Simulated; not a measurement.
## Y on Ti(0001): change of the work function

How does Y on the top site change the work function of Ti(0001) as the layer fills?

Main program and level: unnamed code; plane-wave DFT, PBE, built-in PAW, in the first sound run; inputs show where later runs differ.

## Step 1: The structure

The cell holds 4 atoms: 4 Ti. Cell: a = 2.950 Å, b = 2.950 Å, c = 25.027 Å, α = 90.0°, β = 90.0°, γ = 60.0°. Vacuum lies along c.

## Step 2: The clean slab

The bare slab comes first, as the zero from which every change is counted. The two lowest layers are held at bulk places and the upper ones relax. The dipole correction removes the false field that a one-sided slab makes across the periodic vacuum, so each face gets a flat vacuum level of its own.

The input, input.yaml:

```yaml
crystal:
  lattice:
    - [2.95, 0.0, 0.0]
    - [1.475, 2.5547749412, 0.0]
    - [0.0, 0.0, 25.0269]
  atoms:
    - { symbol: Ti, position: [0.6666666667, 0.6666666667, 0.3596130564] }
    - { symbol: Ti, position: [0.0, 0.0, 0.4532043521] }
    - { symbol: Ti, position: [0.6666666667, 0.6666666667, 0.5467956479] }
    - { symbol: Ti, position: [0.0, 0.0, 0.6403869436] }
kpoints:
  mp_grid: { grid: [12, 12, 1] }
hamiltonian:
  xc: pbe
scf:
  occupations: { method: fermi_dirac, width: 0.1 }
  convergence: { dr2_threshold: 1.0e-08 }
efield:
  axis: 3
  dipole_correction: true
  ramp_position: 0.97
  ramp_width: 0.06
relax:
  f_tol: 0.02
  max_steps: 60
  constraints: [{ sites: [0, 1] }]
output:
  write_potential: true
  write_density: true
  volumetric_format: npy
```

Run with:

```bash
$ dft run input.yaml --threads 4 --pin off --max-ram 12288MiB --backend cpu --events-out ev --progress --plain --runs-dir out
```

Numbers of over 12 decimals in the logs are rounded to 6 here.

The log of the run:

```text
Engine: dft, aarch64-unknown-linux-gnu
Pseudopotentials: kind: paw
Pseudopotential: Ti, paw, valence charge 12, recommended cutoff 420 eV (normal), Ti.paw
Functional definition: PBE
  parameter kappa = 0.804
  parameter beta = 0.066725
  exchange = pbe_x(kappa = kappa, mu = beta*pi^2/3)
  correlation = pbe_c(beta = beta)
Crystal: 4 atoms, lattice volume = 188.617 Å³
Basis set: ecut = 420 eV, 3611 PW (Γ), exchange–correlation on 40×40×360 points (8 copies of the dense FFT grid, shifted against one another)
Bands: 29, of which v1, the nominal top of the filled ones, is band 24 counted from 1 (23 counted from 0)
Symmetry: 6 space group operations
k-points: 19 of 144 (time reversal used)
Non-local potential: Ti, projectors of the file, l = 0: 3, l = 1: 2, l = 2: 3, l = 3: 1
PAW form: soft (Blöchl's): semilocal exchange-correlation on the pseudo side does not see the compensation charge
PAW one-centre angular grid: Ti, 590 points (default); XC on 64 Gauss nodes
Initial density: superposition of atomic densities (neutral atoms: chi_scale 0, normalization atom), corrected by the library's trained network
Initial wavefunctions: pseudopotential atomic-orbital guess
Functional: x = pbe(κ = 0.804, μ = 0.219515), c = pbe(β = 0.066725)
SCF iter   1: F=—  HF=-9996.827743 eV  |F-HF|=—  |Δ(HF+E_count)|=         —  Δρ=6.22e-3  dr2=3.89e-1  ethr=1.77e-3  p=0.000 e·Å  D=5.72e-14 V/Å  ΔV_dip=-0.00 eV  dr2_dipole=9.47e-6  V_vac-E_F(+/−)=4.09/4.09 eV  ⟨swp⟩=7.0  Hψ=5629  notcnv=0
efield: sawtooth ramp at fractional position 0.9700 (set: `efield.ramp_position`, or a place that a band, a saddle search or an elastic batch's reference lends), width 0.0600; the density the first Hamiltonian is built on has a dipole p = 0.000 e·Å; the dipole correction subtracts the counter field D = 5.72e-14 V/Å, which shifts the + side's vacuum level by -0.00 eV against the − side's; the planar-averaged density in the ramp window peaks in size at 3.0e-5 e/Å³
automatic band count: the SCF goes on with 34 bands, as 29 were too few: the levels above may hold too much charge
preconditioner: auto → LDOS  [metal: Δε(μ)=0.033 eV  Ē_g=2.762 eV  σ=0.100 eV  W_gap=0.08  n_scr=16 (ndim 8)  ℏωp=10.8 eV  f_vac=0.550  D(μ)=8.41/eV (n_scr^D=88)  β→1.0]
SCF iter   2: F=—  HF=-9996.820566 eV  |F-HF|=—  |Δ(HF+E_count)|=   7.18e-3  Δρ=2.07e-3  dr2=1.66e-2  ethr=8.11e-4  p=-0.000 e·Å  D=-3.83e-5 V/Å  ΔV_dip=0.00 eV  dr2_dipole=2.48e-6  V_vac-E_F(+/−)=4.36/4.36 eV  ⟨swp⟩=1.9  Hψ=850  notcnv=0
SCF iter   3: F=—  HF=-9996.820324 eV  |F-HF|=—  |Δ(HF+E_count)|=   2.43e-4  Δρ=7.15e-4  dr2=2.59e-3  ethr=3.45e-5  p=-0.000 e·Å  D=-4.47e-5 V/Å  ΔV_dip=0.00 eV  dr2_dipole=9.85e-8  V_vac-E_F(+/−)=4.36/4.36 eV  ⟨swp⟩=2.1  Hψ=828  notcnv=0
SCF iter   4: F=—  HF=-9996.820197 eV  |F-HF|=—  |Δ(HF+E_count)|=   1.27e-4  Δρ=1.83e-4  dr2=7.43e-5  ethr=5.40e-6  p=-0.000 e·Å  D=-7.22e-6 V/Å  ΔV_dip=0.00 eV  dr2_dipole=6.13e-7  V_vac-E_F(+/−)=4.39/4.39 eV  ⟨swp⟩=2.0  Hψ=788  notcnv=0
SCF iter   5: F=—  HF=-9996.820294 eV  |F-HF|=—  |Δ(HF+E_count)|=   9.74e-5  Δρ=1.05e-4  dr2=4.27e-5  ethr=1.55e-7  p=-0.000 e·Å  D=-6.02e-6 V/Å  ΔV_dip=0.00 eV  dr2_dipole=2.14e-9  V_vac-E_F(+/−)=4.40/4.40 eV  ⟨swp⟩=3.4  Hψ=1271  notcnv=0
SCF iter   6: F=—  HF=-9996.820299 eV  |F-HF|=—  |Δ(HF+E_count)|=   5.17e-6  Δρ=3.45e-5  dr2=6.91e-6  ethr=8.90e-8  p=0.000 e·Å  D=5.34e-6 V/Å  ΔV_dip=-0.00 eV  dr2_dipole=4.49e-12  V_vac-E_F(+/−)=4.41/4.41 eV  ⟨swp⟩=2.2  Hψ=859  notcnv=0
SCF iter   7: F=—  HF=-9996.820326 eV  |F-HF|=—  |Δ(HF+E_count)|=   2.63e-5  Δρ=9.73e-6  dr2=2.31e-7  ethr=1.44e-8  p=0.000 e·Å  D=4.34e-6 V/Å  ΔV_dip=-0.00 eV  dr2_dipole=2.61e-10  V_vac-E_F(+/−)=4.41/4.41 eV  ⟨swp⟩=1.5  Hψ=670  notcnv=0
SCF iter   8: F=—  HF=-9996.820326 eV  |F-HF|=—  |Δ(HF+E_count)|=   3.11e-7  Δρ=4.96e-6  dr2=7.05e-8  ethr=4.82e-10  p=0.000 e·Å  D=3.41e-6 V/Å  ΔV_dip=-0.00 eV  dr2_dipole=1.15e-11  V_vac-E_F(+/−)=4.41/4.41 eV  ⟨swp⟩=3.0  Hψ=1249  notcnv=0
SCF iter   9: F=-9996.820326 eV  HF=-9996.820326 eV  |F-HF|=4.66e-9  |Δ(HF+E_count)|=   1.10e-8  Δρ=1.31e-6  dr2=3.16e-9  ethr=2.08e-11  p=0.000 e·Å  D=1.86e-6 V/Å  ΔV_dip=-0.00 eV  dr2_dipole=2.64e-11  V_vac-E_F(+/−)=4.41/4.41 eV  ⟨swp⟩=7.9  Hψ=4145  notcnv=0
SCF 1 converged in 9 iterations: F = -9996.820326 eV  dr2 = 3.16e-9
  greatest PAW one-centre occupation: 0.999 electrons in one spin orbital (limit 2), on the Ti atom at site 2 (counted from 0), in its partial waves of l = 0
relax step   1: F+E_penalty+E_count = -9996.82032589 eV  Δ(F+E_penalty+E_count) = +0.000e0 eV  max|allowed force component| = 6.136e-1 eV/Å  Δτ_max = 0.0000 Å  (9 SCF iters, accepted)
Bands: 34, of which v1, the nominal top of the filled ones, is band 24 counted from 1 (23 counted from 0)
Initial density: handed on by an earlier stage of this run
Initial wavefunctions: those handed on with the density
SCF iter   1: F=—  HF=-9997.020719 eV  |F-HF|=—  |Δ(HF+E_count)|=         —  Δρ=1.54e-2  dr2=3.23e0  ethr=3.10e-3  p=0.000 e·Å  D=6.90e-7 V/Å  ΔV_dip=-0.00 eV  dr2_dipole=2.03e-1  V_vac-E_F(+/−)=4.45/4.45 eV  ⟨swp⟩=4.8  Hψ=1854  notcnv=0
efield: sawtooth ramp at fractional position 0.9700 (set: `efield.ramp_position`, or a place that a band, a saddle search or an elastic batch's reference lends), width 0.0600; the density the first Hamiltonian is built on has a dipole p = 0.000 e·Å; the dipole correction subtracts the counter field D = 6.90e-7 V/Å, which shifts the + side's vacuum level by -0.00 eV against the − side's; the planar-averaged density in the ramp window peaks in size at 8.7e-6 e/Å³
preconditioner: auto → LDOS  [metal: Δε(μ)=0.006 eV  Ē_g=2.864 eV  σ=0.100 eV  W_gap=0.02  n_scr=16 (ndim 8)  ℏωp=10.8 eV  f_vac=0.560  D(μ)=7.32/eV (n_scr^D=62)  β→1.0]
SCF iter   2: F=—  HF=-9996.896701 eV  |F-HF|=—  |Δ(HF+E_count)|=   1.24e-1  Δρ=7.26e-3  dr2=5.18e-1  ethr=3.10e-3  p=0.018 e·Å  D=1.74e-2 V/Å  ΔV_dip=-0.44 eV  dr2_dipole=8.81e-2  V_vac-E_F(+/−)=4.00/4.43 eV  ⟨swp⟩=2.1  Hψ=1128  notcnv=0
SCF iter   3: F=—  HF=-9996.864918 eV  |F-HF|=—  |Δ(HF+E_count)|=   3.18e-2  Δρ=2.42e-3  dr2=6.44e-2  ethr=1.08e-3  p=0.007 e·Å  D=6.93e-3 V/Å  ΔV_dip=-0.17 eV  dr2_dipole=1.04e-2  V_vac-E_F(+/−)=4.26/4.43 eV  ⟨swp⟩=2.1  Hψ=988  notcnv=0
SCF iter   4: F=—  HF=-9996.859779 eV  |F-HF|=—  |Δ(HF+E_count)|=   5.14e-3  Δρ=9.85e-4  dr2=8.07e-3  ethr=1.34e-4  p=0.007 e·Å  D=6.69e-3 V/Å  ΔV_dip=-0.17 eV  dr2_dipole=2.47e-3  V_vac-E_F(+/−)=4.26/4.43 eV  ⟨swp⟩=2.1  Hψ=974  notcnv=0
SCF iter   5: F=—  HF=-9996.859571 eV  |F-HF|=—  |Δ(HF+E_count)|=   2.08e-4  Δρ=1.72e-4  dr2=9.56e-5  ethr=1.68e-5  p=0.006 e·Å  D=5.68e-3 V/Å  ΔV_dip=-0.14 eV  dr2_dipole=1.68e-5  V_vac-E_F(+/−)=4.29/4.43 eV  ⟨swp⟩=1.9  Hψ=759  notcnv=0
SCF iter   6: F=—  HF=-9996.859598 eV  |F-HF|=—  |Δ(HF+E_count)|=   2.75e-5  Δρ=9.00e-5  dr2=6.59e-5  ethr=1.99e-7  p=0.005 e·Å  D=5.13e-3 V/Å  ΔV_dip=-0.13 eV  dr2_dipole=5.10e-6  V_vac-E_F(+/−)=4.30/4.43 eV  ⟨swp⟩=2.3  Hψ=888  notcnv=0
SCF iter   7: F=—  HF=-9996.859606 eV  |F-HF|=—  |Δ(HF+E_count)|=   8.13e-6  Δρ=5.04e-5  dr2=8.15e-6  ethr=1.37e-7  p=0.005 e·Å  D=4.68e-3 V/Å  ΔV_dip=-0.12 eV  dr2_dipole=1.85e-6  V_vac-E_F(+/−)=4.31/4.43 eV  ⟨swp⟩=1.7  Hψ=678  notcnv=0
SCF iter   8: F=—  HF=-9996.859637 eV  |F-HF|=—  |Δ(HF+E_count)|=   3.11e-5  Δρ=1.65e-5  dr2=1.25e-6  ethr=1.70e-8  p=0.005 e·Å  D=4.37e-3 V/Å  ΔV_dip=-0.11 eV  dr2_dipole=3.61e-8  V_vac-E_F(+/−)=4.32/4.43 eV  ⟨swp⟩=2.5  Hψ=1020  notcnv=0
SCF iter   9: F=—  HF=-9996.859637 eV  |F-HF|=—  |Δ(HF+E_count)|=   1.30e-7  Δρ=6.35e-6  dr2=1.45e-7  ethr=2.60e-9  p=0.004 e·Å  D=4.27e-3 V/Å  ΔV_dip=-0.11 eV  dr2_dipole=6.59e-9  V_vac-E_F(+/−)=4.32/4.43 eV  ⟨swp⟩=2.1  Hψ=814  notcnv=0
SCF iter  10: F=—  HF=-9996.859637 eV  |F-HF|=—  |Δ(HF+E_count)|=   2.23e-8  Δρ=1.77e-6  dr2=1.75e-8  ethr=3.01e-10  p=0.004 e·Å  D=4.25e-3 V/Å  ΔV_dip=-0.11 eV  dr2_dipole=1.63e-9  V_vac-E_F(+/−)=4.32/4.43 eV  ⟨swp⟩=2.6  Hψ=940  notcnv=0
SCF iter  11: F=-9996.859637 eV  HF=-9996.859637 eV  |F-HF|=8.57e-10  |Δ(HF+E_count)|=   7.38e-9  Δρ=6.03e-7  dr2=2.44e-9  ethr=2.08e-11  p=0.004 e·Å  D=4.24e-3 V/Å  ΔV_dip=-0.11 eV  dr2_dipole=4.98e-10  V_vac-E_F(+/−)=4.32/4.43 eV  ⟨swp⟩=9.3  Hψ=3722  notcnv=0
SCF 2 converged in 11 iterations: F = -9996.859637 eV  dr2 = 2.44e-9
  greatest PAW one-centre occupation: 0.999 electrons in one spin orbital (limit 2), on the Ti atom at site 1 (counted from 0), in its partial waves of l = 0
relax step   2: F+E_penalty+E_count = -9996.85963747 eV  Δ(F+E_penalty+E_count) = -3.931e-2 eV  max|allowed force component| = 4.318e-1 eV/Å  Δτ_max = 0.1956 Å  (11 SCF iters, accepted)
iter 1 solved again at ethr=1.59e-3 eV; its pass at ethr=3.10e-3 eV (dr2=7.66e-1 eV) is discarded
SCF iter   1: F=—  HF=-9996.908496 eV  |F-HF|=—  |Δ(HF+E_count)|=         —  Δρ=7.69e-3  dr2=8.62e-1  ethr=1.59e-3  p=0.004 e·Å  D=4.24e-3 V/Å  ΔV_dip=-0.11 eV  dr2_dipole=4.10e-2  V_vac-E_F(+/−)=4.31/4.42 eV  ⟨swp⟩=1.0  Hψ=2302  notcnv=0
efield: sawtooth ramp at fractional position 0.9700 (set: `efield.ramp_position`, or a place that a band, a saddle search or an elastic batch's reference lends), width 0.0600; the density the first Hamiltonian is built on has a dipole p = 0.004 e·Å; the dipole correction subtracts the counter field D = 4.24e-3 V/Å, which shifts the + side's vacuum level by -0.11 eV against the − side's; the planar-averaged density in the ramp window peaks in size at 7.3e-6 e/Å³
preconditioner: auto → LDOS  [metal: Δε(μ)=0.012 eV  Ē_g=2.791 eV  σ=0.100 eV  W_gap=0.03  n_scr=16 (ndim 8)  ℏωp=10.8 eV  f_vac=0.555  D(μ)=7.84/eV (n_scr^D=74)  β→1.0]
SCF iter   2: F=—  HF=-9996.881424 eV  |F-HF|=—  |Δ(HF+E_count)|=   2.71e-2  Δρ=3.90e-3  dr2=1.36e-1  ethr=1.59e-3  p=-0.001 e·Å  D=-1.03e-3 V/Å  ΔV_dip=0.03 eV  dr2_dipole=2.98e-5  V_vac-E_F(+/−)=4.46/4.44 eV  ⟨swp⟩=2.1  Hψ=803  notcnv=0
SCF iter   3: F=—  HF=-9996.876836 eV  |F-HF|=—  |Δ(HF+E_count)|=   4.59e-3  Δρ=1.02e-3  dr2=7.96e-3  ethr=2.84e-4  p=0.001 e·Å  D=1.33e-3 V/Å  ΔV_dip=-0.03 eV  dr2_dipole=4.47e-4  V_vac-E_F(+/−)=4.39/4.43 eV  ⟨swp⟩=2.0  Hψ=893  notcnv=0
SCF iter   4: F=—  HF=-9996.876294 eV  |F-HF|=—  |Δ(HF+E_count)|=   5.42e-4  Δρ=2.15e-4  dr2=1.88e-4  ethr=1.66e-5  p=0.001 e·Å  D=1.32e-3 V/Å  ΔV_dip=-0.03 eV  dr2_dipole=4.33e-5  V_vac-E_F(+/−)=4.39/4.43 eV  ⟨swp⟩=2.0  Hψ=779  notcnv=0
SCF iter   5: F=—  HF=-9996.876314 eV  |F-HF|=—  |Δ(HF+E_count)|=   2.03e-5  Δρ=8.59e-5  dr2=4.19e-5  ethr=3.92e-7  p=0.002 e·Å  D=1.54e-3 V/Å  ΔV_dip=-0.04 eV  dr2_dipole=6.00e-6  V_vac-E_F(+/−)=4.39/4.42 eV  ⟨swp⟩=2.3  Hψ=962  notcnv=0
SCF iter   6: F=—  HF=-9996.876353 eV  |F-HF|=—  |Δ(HF+E_count)|=   3.85e-5  Δρ=3.19e-5  dr2=6.27e-6  ethr=8.73e-8  p=0.002 e·Å  D=1.75e-3 V/Å  ΔV_dip=-0.04 eV  dr2_dipole=2.46e-7  V_vac-E_F(+/−)=4.38/4.42 eV  ⟨swp⟩=2.0  Hψ=789  notcnv=0
SCF iter   7: F=—  HF=-9996.876383 eV  |F-HF|=—  |Δ(HF+E_count)|=   3.04e-5  Δρ=1.32e-5  dr2=9.85e-7  ethr=1.31e-8  p=0.002 e·Å  D=1.88e-3 V/Å  ΔV_dip=-0.05 eV  dr2_dipole=1.33e-7  V_vac-E_F(+/−)=4.38/4.42 eV  ⟨swp⟩=2.1  Hψ=797  notcnv=0
SCF iter   8: F=—  HF=-9996.876384 eV  |F-HF|=—  |Δ(HF+E_count)|=   1.86e-7  Δρ=5.15e-6  dr2=2.26e-7  ethr=2.05e-9  p=0.002 e·Å  D=1.96e-3 V/Å  ΔV_dip=-0.05 eV  dr2_dipole=1.79e-8  V_vac-E_F(+/−)=4.37/4.42 eV  ⟨swp⟩=2.1  Hψ=829  notcnv=0
SCF iter   9: F=-9996.876384 eV  HF=-9996.876384 eV  |F-HF|=5.95e-9  |Δ(HF+E_count)|=   1.34e-8  Δρ=1.63e-6  dr2=7.68e-9  ethr=2.08e-11  p=0.002 e·Å  D=1.99e-3 V/Å  ΔV_dip=-0.05 eV  dr2_dipole=3.83e-10  V_vac-E_F(+/−)=4.37/4.42 eV  ⟨swp⟩=8.6  Hψ=4536  notcnv=0
SCF 3 converged in 9 iterations: F = -9996.876384 eV  dr2 = 7.68e-9
relax step   3: F+E_penalty+E_count = -9996.87638356 eV  Δ(F+E_penalty+E_count) = -1.675e-2 eV  max|allowed force component| = 1.190e-2 eV/Å  Δτ_max = 0.0899 Å  (9 SCF iters, accepted)
NSCF: frozen V_eff on 19 k-points
the band table was solved once a step of the walk had ended and its energy, with any forces and stress, was formed, with the checks that follow a solve (2893 applications of the Hamiltonian). They found nothing against the state; the energy, forces and stress were not computed again (output.eigenvalues in the input reference)
WARN: The input density's exchange-correlation potential varies sharply where the density is thin. Do not read a vacuum level from v_tot or v_xc, or from such a field of the output density. On a cell that repeats whose density bears no net charge and no dipole along the vacuum's axis use v_es (v_loc + v_h of the components); under efield.dipole_correction with no amplitude use v_es + v_field, which holds any external [...]
SCF converged after 9 iterations
Free energy (F): -9996.876384 eV
Harris-Foulkes:  -9996.876384 eV  (|F-HF|=5.95e-9)
Internal energy: -9996.623465 eV  (E = F + TS)
E sigma→0 (E₀):  -9996.749924 eV
Entropy (-TS):   -0.252919 eV (-63.230 meV/atom)
Fermi energy:    2.290332 eV
Dipole field:    D = 0.002018 V/Å  (p = 0.002104 e·Å, saw-weighted, corrected)
Work function:   Φ+ = 4.3729 eV   Φ− = 4.4234 eV
Levels:          The Fermi level and band energies are counted from a zero that moves with the ramp; work functions are not
--- Per-component energies (eV) ---
  E_band       = -1160.708086
  E_kinetic    = 1085.706683
  E_local      = -50168.131695  (includes V_loc(G=0)·N_el)
  E_nonlocal   = 34.277157
  E_hartree    = 24527.751569
  E_xc         = -386.964372
  E_vxc        = -483.802244  (∫ρ·V_xc dr)
  E_paw        = -4190.770097  (= ΣΔE_a)
  E_vpaw       = -684.249600  (= ΣTr[D̂ρ^β])
  E_aug_tail   = 0.000492  (compensation charges beyond the density's cutoff)
  E_efield     = 0.000002  (sawtooth field / dipole correction)
  E_vefield    = 0.000915  (∫n·V_field dr)
  E_ewald      = 19101.506797
  E_smearing   = -0.252919  (= −TS)
  E_closure    = -0.000000  (closes the sum)
  Σ components = -9996.876384   (vs F -9996.876384, Δ=0.00e0)
--- Forces (eV/Å), atoms counted from 1 ---
  atom   1  Ti     0.00000000     0.00000000     0.60717096
  atom   2  Ti     0.00000000    -0.00000000    -0.58698495
  atom   3  Ti     0.00000000     0.00000000    -0.00824482
  atom   4  Ti    -0.00000000    -0.00000000    -0.01190260
  max |Σ_I F_I| component: 3.86e-5 eV/Å
--- Band table (eV; the first three rows and the last of 19) ---
  k-point 0: bands = [... 20 lower, 2.0512, 2.2819, 2.7160, 2.7943, 2.9364, 2.9364, 3.0094, 3.0094, ... 6 higher]
  k-point 1: bands = [... 20 lower, 1.9894, 2.2496, 2.5399, 2.6448, 2.8456, 2.9373, 3.0405, 3.0898, ... 6 higher]
  k-point 2: bands = [... 20 lower, 1.7486, 2.0197, 2.1514, 2.4575, 2.5617, 2.7274, 3.0024, 3.2370, ... 6 higher]
  k-point 18: bands = [... 20 lower, 1.1279, 1.5089, 1.5929, 2.2386, 2.2466, 2.3803, 2.4174, 2.5706, ... 6 higher]
--- Relaxed structure (3 steps of the walk, 3 accepted, 0 SCFs on fresh bases) ---
  F+E_penalty+E_count = -9996.87638356 eV   max|allowed force component| = 1.190e-2 eV/Å
  atoms:
    - { symbol: Ti, position: [0.666667, 0.666667, 0.3596130564] }
    - { symbol: Ti, position: [0.0, 0.0, 0.4532043521] }
    - { symbol: Ti, position: [0.666667, 0.666667, 0.549513] }
    - { symbol: Ti, position: [0, 0, 0.636167] }
```

Wall time 11 s (4 threads of Arm Neoverse V1, shared host); peak memory 0.51 GiB.

The steps of the relaxation:

```tsv
step	energy less that of the first step (eV)	largest force component (eV/Å)
1	0.0000	0.6136
2	-0.0393	0.4318
3	-0.0561	0.0119
```

Forces are held to the 6 operations that the run works with; a distortion that breaks them can't arise in this run.

The atoms that moved most (Å):

```tsv
atom	dx	dy	dz	length
Ti4	0.000	0.000	-0.106	0.106
Ti3	0.000	0.000	0.068	0.068
```

The relaxed structure:

```xyz
4
Lattice="2.9500 0.0000 0.0000 1.4750 2.5548 0.0000 0.0000 0.0000 25.0269" Properties=species:S:1:pos:R:3
Ti    2.9500    1.7032    9.0000
Ti    0.0000    0.0000   11.3423
Ti    2.9500    1.7032   13.7526
Ti    0.0000    0.0000   15.9213
```

Numbers from this step:

```
energy at zero smearing        : -9996.7499 eV
work function, upper face      : 4.373 eV
work function, lower face      : 4.423 eV
dipole along the normal        : 0.002104 e·Å
step between the vacuum levels : -0.05051 eV
```

Running mean over 2.342 Å of the planar mean; the ramp of the sawtooth is left out. The electron's electrostatic potential energy less the Fermi level by z:

z (Å), electron's electrostatic potential energy less the Fermi level (eV) and a bar from the least value:
```
      3.5       4.42 ##############################
      4.0       4.42 ##############################
      4.5       4.42 ##############################
      5.0       4.40 ##############################
      5.5       4.36 ##############################
      6.0       4.24 ##############################
      6.5       3.89 #############################
      7.0       2.89 ##########################
      7.5       0.39 ####################
      8.0      -3.13 ###########
      8.5      -5.88 ####
      9.0      -6.74 ##
      9.5      -6.71 ##
     10.0      -6.59 ###
     10.5      -6.56 ###
     11.0      -6.58 ###
     11.5      -6.56 ###
     12.0      -6.38 ###
     12.5      -6.24 ####
     13.0      -6.32 ###
     13.5      -6.57 ###
     14.0      -6.94 ##
     14.5      -7.53 
     15.0      -7.68 
     15.5      -7.32 #
     16.0      -6.81 ##
     16.5      -5.57 #####
     17.0      -2.61 #############
     17.5       0.85 #####################
     18.0       3.07 ###########################
     18.5       3.92 #############################
     19.0       4.22 #############################
     19.5       4.32 ##############################
     20.0       4.36 ##############################
     20.5       4.37 ##############################
     21.0       4.37 ##############################
     21.5       4.37 ##############################
```

The relaxation took 3 steps and lowered the energy by 0.056 eV; the largest force on the free atoms ends at 0.012 eV/Å.

The work function of the upper face is 4.37 eV.

(Part 1 of 6 ends here.)

[Logs are printed without paths, hosts, clocks, repeated set-up lines and the standing remarks that a program may print on its own settings, such as how far it seeks lower states.]

[Hosts, paths, dates, database ids (printed as entryN), source tags and the programs' standing remarks are cut or masked in the printed files.]

[Maps of the electrostatic potential energy from the program leave out the sawtooth potential of an applied field or a dipole correction, so their vacuum need not be flat; planar profiles and work functions include it.]
